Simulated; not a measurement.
# Simulated STM of Co monolayer on Au(111), started ferromagnetic, part 2 of 3

What would an STM show on Co monolayer on Au(111), started ferromagnetic at several biases?

Plane-wave DFT, PBE, built-in PAW (the session's first sound run).

So far. Step 2 (Relaxing the slab): The work function of the upper face is 4.82 eV.

### Step 3. Band densities for the images

This step: plane-wave DFT, PBE, built-in PAW; Tersoff-Hamann images.

In the Tersoff-Hamann model the current follows the density of the states between the Fermi level and the bias, at the tip's place. That density is a faint tail, so the mesh is dense, empty bands are added and converged tightly, and narrow windows give the spectrum.

Input file input.yaml:

```yaml
crystal:
  lattice:
    - [5.7699913345, 0.0, 0.0]
    - [1.4424978336, 2.4984795376, 0.0]
    - [0.0, 0.0, 26.3184333447]
  atoms:
    - { symbol: Au, position: [0.33333333, 0.66666667, 0.3229675524] }
    - { symbol: Au, position: [0.83333333, 0.66666667, 0.3229675524] }
    - { symbol: Au, position: [0.0, 0.0, 0.412470946] }
    - { symbol: Au, position: [0.5, 0.0, 0.412470946] }
    - { symbol: Au, position: [0.1652879829, 0.3364150779, 0.5059365135] }
    - { symbol: Au, position: [0.6652879829, 0.3364150779, 0.5059365135] }
    - { symbol: Au, position: [0.3299926592, 0.674716594, 0.5999327404] }
    - { symbol: Au, position: [0.8299926592, 0.674716594, 0.5999327404] }
    - { symbol: Co, position: [-0.0031836325, 0.007951471, 0.679219648], spin: 3.0 }
    - { symbol: Co, position: [0.4968163675, 0.007951471, 0.679219648], spin: 3.0 }
magnetization:
  spin_polarized: true
kpoints:
  mp_grid: { grid: [12, 24, 1] }
hamiltonian:
  xc: pbe
scf:
  occupations: { method: fermi_dirac, width: 0.05 }
  convergence: { dr2_threshold: 1.0e-09 }
  n_extra_bands: 22
efield:
  axis: 3
  dipole_correction: true
  ramp_position: 0.97
  ramp_width: 0.06
output:
  band_densities:
    - { e_range: [-0.3, 0] }
    - { e_range: [-1.0, 0] }
    - { e_range: [-2.0, 0] }
    - { e_range: [0, 0.3] }
    - { e_range: [0, 1.0] }
    - { e_range: [0, 2.0] }
    - { e_range: [-2.0, -1.8] }
    - { e_range: [-1.8, -1.6] }
    - { e_range: [-1.6, -1.4] }
    - { e_range: [-1.4, -1.2] }
    - { e_range: [-1.2, -1.0] }
    - { e_range: [-1.0, -0.8] }
    - { e_range: [-0.8, -0.6] }
    - { e_range: [-0.6, -0.4] }
    - { e_range: [-0.4, -0.2] }
    - { e_range: [-0.2, 0.0] }
    - { e_range: [0.0, 0.2] }
    - { e_range: [0.2, 0.4] }
    - { e_range: [0.4, 0.6] }
    - { e_range: [0.6, 0.8] }
    - { e_range: [0.8, 1.0] }
    - { e_range: [1.0, 1.2] }
    - { e_range: [1.2, 1.4] }
    - { e_range: [1.4, 1.6] }
    - { e_range: [1.6, 1.8] }
    - { e_range: [1.8, 2.0] }
  band_residual_tolerance: 0.0001
  dos: { projected: true, e_range: [-5, 4] }
  write_potential: true
  write_density: true
  volumetric_format: npy
```

Started as:

```
$ dft run input.yaml --threads 4 --pin off --max-ram 12288MiB --backend cpu --events-out ev --progress --plain --runs-dir out
```

Numbers of over 12 decimals in the logs are rounded to 6 here.

Output:

```text
Warning: the band count 115 (scf.n_extra_bands) hosts the net moment |M| = 6.0000 μB (N_el = 186) but caps the reachable moment at 2·n_bands − N_el = 44.0000 μB, below the 116 bands that the automatic rule leaves for it — a moment growing past the seed, or the majority channel's smearing tail, pins there with fewer empty majority states than that count leaves; raise or omit scf.n_extra_bands unless the cap is intended
[...]
Crystal: 10 atoms, lattice volume = 379.412 Å³
Basis set: ecut = 420 eV, 7447 PW (Γ)
Bands: 115, of which v1, the nominal top of the filled ones, is band 93 counted from 1 (92 counted from 0)
Symmetry: 2 space group operations
k-points: 146 of 288 (time reversal used)
[...]
Starting moments: Σ|m| = 6 μB on 2 of 10 sites
[...]
SCF iter   1: F=—  HF=-115444.210246 eV  |F-HF|=—  |Δ(HF+E_count)|=         —  Δρ=5.65e-2 (↑3.00e-2 ↓5.65e-2)  dr2=6.07e1  dr2_m=3.90e0  M=3.481 μB ∫|m|=3.842 μB  β_m=0.71  ethr=3.10e-3  p=0.000 e·Å  D=3.15e-7 V/Å  ΔV_dip=-0.00 eV  dr2_dipole=1.92e1  V_vac-E_F(+/−)=4.71/4.71 eV  ⟨swp⟩=7.4  Hψ=137251  notcnv=0  defer=1044
[...]
SCF iter  40: F=-115442.975771 eV  HF=-115442.975771 eV  |F-HF|=8.29e-10  |Δ(HF+E_count)|=  9.60e-10  Δρ=3.93e-7 (↑8.63e-8 ↓3.93e-7)  dr2=8.18e-10  dr2_m=1.19e-10  M=3.786 μB ∫|m|=4.406 μB  ethr=1.00e-12  p=0.023 e·Å  D=1.10e-2 V/Å  ΔV_dip=-0.29 eV  dr2_dipole=2.34e-10  V_vac-E_F(+/−)=4.86/5.15 eV  ⟨swp⟩=17.8  Hψ=192739  notcnv=0
SCF 1 converged in 40 iterations: F = -115442.975771 eV  dr2 = 8.18e-10
[...]
at 14 of the mixer's solves, the last at iteration 32, it left a direction of its history that read negative out of its fit and stepped the other way along it
solved again in the potential of the output density, not every published eigenvalue holds within its bar: in spin ↑, 3162 eigenvalues moved, the lowest at band 6; the one that moved furthest (k=49, band 13), published at -53.610 eV, moved by -0.00024 eV, against a bar of 0.00014 eV; in spin ↓, 4242 eigenvalues moved, the lowest at band 6; the one that moved furthest (k=68, band 9), published at -88.044 eV, moved by - [...]
[...]
SCF converged after 40 iterations
Magnetization: 3.7855 μB (94.8928 up, 91.1072 down)
Absolute magnetization: 4.4103 μB (∫|ρ↑−ρ↓|, with the PAW one-centre terms)
[...]
Per-site moments (μB) at R_I (Å): [(-0.00188299, 1.190061), (-0.00188299, 1.190061), (0.00221622, 1.190061), (0.00221622, 1.190061), (-0.00340226, 1.190061), (-0.00340226, 1.190061), (0.021730, 1.101161), (0.021730, 1.101161), (1.987915, 1.101161), (1.987915, 1.101161)]
Free energy (F): -115442.975771 eV
[...]
Internal energy: -115442.914316 eV  (E = F + TS)
E sigma→0 (E₀):  -115442.945044 eV
Entropy (-TS):   -0.061455 eV (-6.146 meV/atom)
Fermi energy:    5.625630 eV
Dipole field:    D = 0.010988 V/Å  (p = 0.023039 e·Å, saw-weighted, corrected)
Work function:   Φ+ = 4.8585 eV   Φ− = 5.1476 eV
[...]
--- Band table (eV; the first three rows and the last of 292) ---
  k-point 0 ↑: bands = [... 89 lower, 3.9639, 3.9773, 4.0318, 4.1258, 4.3699, 4.8335, 5.4015, 5.8096, ... 18 higher]
  k-point 1 ↑: bands = [... 89 lower, 3.9541, 3.9646, 4.0177, 4.0714, 4.3384, 4.9523, 5.4311, 5.9512, ... 18 higher]
  k-point 2 ↑: bands = [... 89 lower, 3.9275, 3.9591, 3.9720, 4.0783, 4.2648, 5.2265, 5.4737, 5.9284, ... 18 higher]
  k-point 145 ↓: bands = [... 89 lower, 5.6707, 5.7415, 5.7415, 6.3764, 6.3764, 7.0937, 7.0937, 8.3167, ... 18 higher]
--- Band densities, each state counted as filled ---
  window                                       electrons  max residual (eV)  cut levels
  e_range: [-0.3, 0]                 0.468750 + 1.819444             2.7e-6           0
  e_range: [-1, 0]                   1.500000 + 5.809028             2.7e-6           0
  e_range: [-2, 0]                  9.579861 + 10.086806             2.7e-6           0
  e_range: [0, 0.3]                  0.531250 + 2.118056             1.3e-5           0
  e_range: [0, 1]                    1.409722 + 4.982639             4.9e-5           0
  e_range: [0, 2]                    3.336806 + 6.777778             5.0e-5           0
  e_range: [-2, -1.8]                2.215278 + 1.437500             2.7e-6           0
  e_range: [-1.8, -1.6]              3.079861 + 0.600694             2.7e-6           0
  e_range: [-1.6, -1.4]              1.732639 + 0.659722             2.6e-6           0
  e_range: [-1.4, -1.2]              0.684028 + 0.663194             1.8e-6           0
  e_range: [-1.2, -1]                0.368056 + 0.916667             2.7e-6           0
  e_range: [-1, -0.8]                0.215278 + 0.468750             2.6e-6           0
  e_range: [-0.8, -0.6]              0.274306 + 1.458333             2.1e-6           0
  e_range: [-0.6, -0.4]              0.500000 + 1.298611             2.5e-6           0
  e_range: [-0.4, -0.2]              0.114583 + 1.409722             2.1e-6           0
  e_range: [-0.2, 0]                 0.395833 + 1.173611             2.7e-6           0
  e_range: [0, 0.2]                  0.149306 + 1.423611             9.4e-6           0
  e_range: [0.2, 0.4]                0.479167 + 1.246528             1.3e-5           0
  e_range: [0.4, 0.6]                0.375000 + 1.041667             4.8e-5           0
  e_range: [0.6, 0.8]                0.239583 + 0.725694             4.9e-5           0
  e_range: [0.8, 1]                  0.166667 + 0.545139             4.3e-5           0
  e_range: [1, 1.2]                  0.614583 + 0.218750             4.4e-5           0
  e_range: [1.2, 1.4]                0.218750 + 0.517361             4.5e-5           0
  e_range: [1.4, 1.6]                0.239583 + 0.409722             4.7e-5           0
  e_range: [1.6, 1.8]                0.437500 + 0.260417             4.6e-5           0
  e_range: [1.8, 2]                  0.416667 + 0.388889             5.0e-5           0
```

Run time: 30 min. Hardware: 4 threads of Arm Neoverse V2, shared host; peak memory 11 GiB.

Reading the cycles: dr2 is the Hartree energy of the density residual (eV), the measure of convergence; HF is the Harris–Foulkes estimate of the energy, which meets the free energy F at convergence.

Numbers from this step:

* energy at zero smearing: -115442.9450 eV
* total moment: 3.786 μB
* work function, upper face: 4.858 eV
* work function, lower face: 5.148 eV
* dipole along the normal: 0.02304 e·Å
* decay constant at -0.3 V: 1.207 Å⁻¹
* decay constant at -1 V: 1.192 Å⁻¹
* decay constant at -2 V: 1.222 Å⁻¹
* decay constant at +0.3 V: 1.145 Å⁻¹
* decay constant at +1 V: 1.075 Å⁻¹
* decay constant at +2 V: 1.036 Å⁻¹
* step between the vacuum levels: -0.2892 eV

Tip height over the top atom over a1 and a2. Constant current at the density 4.419e-05 e/Å^3, sample bias +0.3 V.

Ten even steps from '_' (3.480 Å) to '@' (3.531 Å):
```
@@@@##++::..::==**%%@@@@##++::..::==**%%
%%%%##++::....::++##%%%%##++::....::++##
##%%##++::..__..==**##%%##++::..__..==**
**##**==::____..::==**##**==::____..::==
++**++==::______..--++**++==::______..--
--====--::________::--====--::________::
::------::________..::------::________..
..::::::....______....::::::....______..
............______..............______..
........................................
::....__....::::::::::....__....::::::::
::....__....::------::....__....::------
==::..__..::--==++++==::..__..::--==++++
++--::....::--++****++--::....::--++****
**++--....::==**####**++--....::==**####
%%**==::..::==**%%%%%%**==::..::==**%%%%
@@##++--..::==**%%@@@@##++--..::==**%%@@
@@%%**--::::--**%%@@@@%%**--::::--**%%@@
@@@@**==::::--++%%@@@@@@**==::::--++%%@@
@@@@##==::..::==##@@@@@@##==::..::==##@@
```
Columns: a1 from 0 to 0.95; rows upwards: a2 from 0 to 0.95.

Tip height over the top atom over a1 and a2. Constant current at the density 1.708e-04 e/Å^3, sample bias +1 V.

Ten even steps from '_' (3.487 Å) to '@' (3.521 Å):
```
@@@@##++::..::==**%%@@@@##++::..::==**%%
%%%%##++--....--++##%%%%##++--....--++##
##%%##++--....::==**##%%##++--....::==**
**##**++--......--++**##**++--......--++
++++++==::..__..::--++++++==::..__..::--
======--::..____..::======--::..____..::
::------::..____..::::------::..____..::
::::::::::..........::::::::::..........
........................................
....____....::::::::....____....::::::::
::..______..::::--::::..______..::::--::
::..______..::--==--::..______..::--==--
--::______..--==++++--::______..--==++++
++--..____..--++****++--..____..--++****
**==::____..--++####**==::____..--++####
##++--..__..--**##%%##++--..__..--**##%%
%%##==::....--**%%@@%%##==::....--**%%@@
@@%%++--....--++%%@@@@%%++--....--++%%@@
@@%%**==::..::++##@@@@%%**==::..::++##@@
@@@@##==::..::==##@@@@@@##==::..::==##@@
```
Columns: a1 from 0 to 0.95; rows upwards: a2 from 0 to 0.95.

Tip height over the top atom over a1 and a2. Constant current at the density 1.819e-04 e/Å^3, sample bias +1 V, tip polarisation 0.4 along the up spin.

Values in Å, 12 rows by 16 columns, each cell a mean:
```
3.516 3.514 3.507 3.499 3.494 3.497 3.504 3.512 3.516 3.514 3.507 3.499 3.494 3.497 3.504 3.512
3.512 3.512 3.507 3.499 3.494 3.494 3.500 3.507 3.512 3.512 3.507 3.499 3.494 3.494 3.500 3.507
3.507 3.508 3.505 3.499 3.494 3.492 3.495 3.501 3.507 3.508 3.505 3.499 3.494 3.492 3.495 3.501
3.500 3.502 3.501 3.497 3.493 3.491 3.493 3.496 3.500 3.502 3.501 3.497 3.493 3.491 3.493 3.496
3.496 3.497 3.497 3.495 3.494 3.492 3.493 3.494 3.496 3.497 3.497 3.495 3.494 3.492 3.493 3.494
3.494 3.493 3.493 3.493 3.494 3.494 3.494 3.494 3.494 3.493 3.493 3.493 3.494 3.494 3.494 3.494
3.495 3.492 3.491 3.491 3.494 3.497 3.499 3.498 3.495 3.492 3.491 3.491 3.494 3.497 3.499 3.498
3.499 3.494 3.491 3.490 3.495 3.500 3.503 3.503 3.499 3.494 3.491 3.490 3.495 3.500 3.503 3.503
3.505 3.498 3.493 3.491 3.495 3.501 3.507 3.509 3.505 3.498 3.493 3.491 3.495 3.501 3.507 3.509
3.511 3.504 3.497 3.492 3.495 3.502 3.509 3.513 3.511 3.504 3.497 3.492 3.495 3.502 3.509 3.513
3.515 3.509 3.501 3.495 3.495 3.502 3.510 3.515 3.515 3.509 3.501 3.495 3.495 3.502 3.510 3.515
3.517 3.512 3.504 3.497 3.495 3.500 3.508 3.515 3.517 3.512 3.504 3.497 3.495 3.500 3.508 3.515
```
Columns: a1 from 0 to 0.95; rows upwards: a2 from 0 to 0.95.

Tip height over the top atom over a1 and a2. Constant current at the density 4.753e-04 e/Å^3, sample bias +2 V.

Values in Å, 12 rows by 16 columns, each cell a mean:
```
3.517 3.514 3.507 3.499 3.494 3.497 3.504 3.512 3.517 3.514 3.507 3.499 3.494 3.497 3.504 3.512
3.513 3.513 3.507 3.500 3.494 3.494 3.500 3.507 3.513 3.513 3.507 3.500 3.494 3.494 3.500 3.507
3.507 3.509 3.505 3.499 3.494 3.493 3.496 3.502 3.507 3.509 3.505 3.499 3.494 3.493 3.496 3.502
3.500 3.502 3.501 3.498 3.494 3.492 3.493 3.496 3.500 3.502 3.501 3.498 3.494 3.492 3.493 3.496
3.496 3.497 3.497 3.495 3.493 3.492 3.492 3.494 3.496 3.497 3.497 3.495 3.493 3.492 3.492 3.494
3.493 3.493 3.493 3.493 3.493 3.494 3.494 3.494 3.493 3.493 3.493 3.493 3.493 3.494 3.494 3.494
3.494 3.491 3.490 3.490 3.494 3.497 3.498 3.497 3.494 3.491 3.490 3.490 3.494 3.497 3.498 3.497
3.499 3.494 3.490 3.490 3.494 3.499 3.503 3.503 3.499 3.494 3.490 3.490 3.494 3.499 3.503 3.503
3.504 3.498 3.492 3.490 3.494 3.501 3.507 3.509 3.504 3.498 3.492 3.490 3.494 3.501 3.507 3.509
3.511 3.504 3.496 3.492 3.494 3.502 3.509 3.514 3.511 3.504 3.496 3.492 3.494 3.502 3.509 3.514
3.516 3.509 3.501 3.494 3.494 3.501 3.510 3.516 3.516 3.509 3.501 3.494 3.494 3.501 3.510 3.516
3.518 3.513 3.504 3.497 3.494 3.499 3.508 3.515 3.518 3.513 3.504 3.497 3.494 3.499 3.508 3.515
```
Columns: a1 from 0 to 0.95; rows upwards: a2 from 0 to 0.95.

Density over a1 and a2. Constant height 3.5 Å over the top atom, sample bias +0.3 V, tip polarisation 0.4 along the up spin.

Values in units of 1e-5 e/Å³, 12 rows by 16 columns, each cell a mean:
```
4.7 4.7 4.6 4.5 4.4 4.5 4.6 4.7 4.7 4.7 4.6 4.5 4.4 4.5 4.6 4.7
4.7 4.7 4.6 4.5 4.4 4.4 4.5 4.6 4.7 4.7 4.6 4.5 4.4 4.4 4.5 4.6
4.6 4.6 4.6 4.5 4.4 4.4 4.4 4.5 4.6 4.6 4.6 4.5 4.4 4.4 4.4 4.5
4.5 4.5 4.5 4.5 4.4 4.4 4.4 4.4 4.5 4.5 4.5 4.5 4.4 4.4 4.4 4.4
4.4 4.5 4.5 4.4 4.4 4.4 4.4 4.4 4.4 4.5 4.5 4.4 4.4 4.4 4.4 4.4
4.4 4.4 4.4 4.4 4.4 4.4 4.4 4.4 4.4 4.4 4.4 4.4 4.4 4.4 4.4 4.4
4.4 4.4 4.4 4.4 4.4 4.5 4.5 4.5 4.4 4.4 4.4 4.4 4.4 4.5 4.5 4.5
4.5 4.4 4.4 4.4 4.4 4.5 4.5 4.5 4.5 4.4 4.4 4.4 4.4 4.5 4.5 4.5
4.6 4.5 4.4 4.4 4.5 4.5 4.6 4.6 4.6 4.5 4.4 4.4 4.5 4.5 4.6 4.6
4.7 4.6 4.5 4.4 4.5 4.5 4.6 4.7 4.7 4.6 4.5 4.4 4.5 4.5 4.6 4.7
4.7 4.6 4.5 4.4 4.5 4.5 4.6 4.7 4.7 4.6 4.5 4.4 4.5 4.5 4.6 4.7
4.7 4.7 4.6 4.5 4.4 4.5 4.6 4.7 4.7 4.7 4.6 4.5 4.4 4.5 4.6 4.7
```
Columns: a1 from 0 to 0.95; rows upwards: a2 from 0 to 0.95.

Local density of states 4 A over the top atom against energy, zero at the Fermi level; values in e/(Å³ eV):

```csv
energy (eV),mean over the cell,over the first top atom,over the second top atom,over Co (atom 9),over Au (atom 7)
-1.90,8.5e-6,8.6e-6,8.6e-6,8.6e-6,8.4e-6
-1.70,1.7e-5,1.7e-5,1.7e-5,1.7e-5,1.6e-5
-1.50,1.4e-5,1.5e-5,1.5e-5,1.5e-5,1.3e-5
-1.30,1.3e-5,1.3e-5,1.3e-5,1.3e-5,1.3e-5
-1.10,1.2e-5,1.1e-5,1.1e-5,1.1e-5,1.2e-5
-0.90,3.4e-6,3.1e-6,3.1e-6,3.1e-6,3.5e-6
-0.70,2.0e-5,1.9e-5,1.9e-5,1.9e-5,2.1e-5
-0.50,6.4e-5,6.2e-5,6.2e-5,6.2e-5,6.5e-5
-0.30,1.3e-4,1.3e-4,1.3e-4,1.3e-4,1.3e-4
-0.10,4.6e-5,4.8e-5,4.8e-5,4.8e-5,4.5e-5
0.10,5.8e-5,6.1e-5,6.1e-5,6.1e-5,5.7e-5
0.30,3.3e-5,3.3e-5,3.3e-5,3.3e-5,3.3e-5
0.50,6.2e-5,6.3e-5,6.3e-5,6.3e-5,6.1e-5
0.70,6.6e-5,6.7e-5,6.7e-5,6.7e-5,6.5e-5
0.90,7.5e-5,7.6e-5,7.6e-5,7.6e-5,7.4e-5
1.10,9.9e-5,1.0e-4,1.0e-4,1.0e-4,9.9e-5
1.30,1.0e-4,1.0e-4,1.0e-4,1.0e-4,1.0e-4
1.50,1.1e-4,1.2e-4,1.2e-4,1.2e-4,1.1e-4
1.70,1.5e-4,1.5e-4,1.5e-4,1.5e-4,1.5e-4
1.90,9.4e-5,9.7e-5,9.7e-5,9.7e-5,9.3e-5
```

Spin polarisation of the vacuum states at 4 A against energy, zero at the Fermi level:

```
energy (eV)  mean over the cell  over the first top atom  over the second top atom  over Co (atom 9)  over Au (atom 7)
      -1.90               0.526                    0.543                     0.543             0.543             0.513
      -1.70               0.510                    0.541                     0.541             0.541             0.490
      -1.50              0.0860                    0.187                     0.187             0.187            0.0286
      -1.30               0.163                    0.210                     0.210             0.210             0.145
      -1.10               0.173                    0.255                     0.255             0.255             0.150
      -0.90               0.415                    0.569                     0.569             0.569             0.395
      -0.70               0.314                    0.448                     0.448             0.448             0.241
      -0.50              -0.432                   -0.410                    -0.410            -0.410            -0.443
      -0.30              -0.916                   -0.914                    -0.914            -0.914            -0.916
      -0.10               0.104                   0.0795                    0.0795            0.0795             0.122
       0.10             -0.0124                  -0.0378                   -0.0378           -0.0378           0.00518
       0.30               0.690                    0.670                     0.670             0.670             0.698
       0.50               0.689                    0.681                     0.681             0.681             0.685
       0.70               0.393                    0.392                     0.392             0.392             0.391
       0.90              -0.620                   -0.622                    -0.622            -0.622            -0.620
       1.10               0.516                    0.519                     0.519             0.519             0.514
       1.30              -0.378                   -0.378                    -0.378            -0.378            -0.379
       1.50             -0.0707                  -0.0689                   -0.0689           -0.0689           -0.0719
       1.70              -0.189                   -0.188                    -0.188            -0.188            -0.186
       1.90              0.0238                   0.0137                    0.0137            0.0137            0.0302
```

States from -0.3 to 0 eV. The planar mean of the window's density by height over the top atom:

| height over the top atom (Å) | planar mean of the window's density (e/Å³) |
| --- | --- |
| 1.50 | 0.00442 |
| 1.75 | 0.00265 |
| 2.00 | 0.00153 |
| 2.25 | 8.8e-4 |
| 2.50 | 5.0e-4 |
| 2.75 | 2.8e-4 |
| 3.00 | 1.6e-4 |
| 3.25 | 8.7e-5 |
| 3.50 | 4.8e-5 |
| 3.75 | 2.7e-5 |
| 4.00 | 1.5e-5 |
| 4.25 | 7.9e-6 |
| 4.50 | 4.3e-6 |
| 4.75 | 2.3e-6 |
| 5.00 | 1.3e-6 |
| 5.25 | 6.8e-7 |
| 5.50 | 3.6e-7 |
| 5.75 | 2.0e-7 |
| 6.00 | 1.1e-7 |
| 6.25 | 5.7e-8 |
| 6.50 | 3.1e-8 |
| 6.75 | 1.7e-8 |

Projected DOS per atom over height of the atomic layer and energy from the Fermi level. Layers: Au2 Au2 Au2 Au2 Co2 from below.

Ten even steps from '_' (0.09 states/eV) to '@' (3.97 states/eV), each cell a mean:
```
__________
__________
__________
__________
__________
__________
__________
________..
________++
________**
________**
________++
________--
..__..::@@
****==::**
****==::##
++--==::--
**==##==..
**--==++..
##==++++__
********__
--++++++__
```
Columns: height of the atomic layer (Å) from 8.5 to 17.9 (not evenly spaced); rows upwards: energy from the Fermi level (eV) from -4.97 to 3.92.

Site moment by atom:

| atom | site moment (μB) |
| --- | --- |
| Au1 | 0.00 |
| Au2 | 0.00 |
| Au3 | 0.00 |
| Au4 | 0.00 |
| Au5 | 0.00 |
| Au6 | 0.00 |
| Au7 | 0.02 |
| Au8 | 0.02 |
| Co9 | 1.99 |
| Co10 | 1.99 |

(Part 2 of 3 ends here.)

[Logs are printed without paths, hosts, clocks, repeated set-up lines and the standing remarks that a program may print on its own settings, such as how far it seeks lower states.]

[Hosts, paths, dates, database ids (printed as entryN), source tags and the programs' standing remarks are cut or masked in the printed files.]
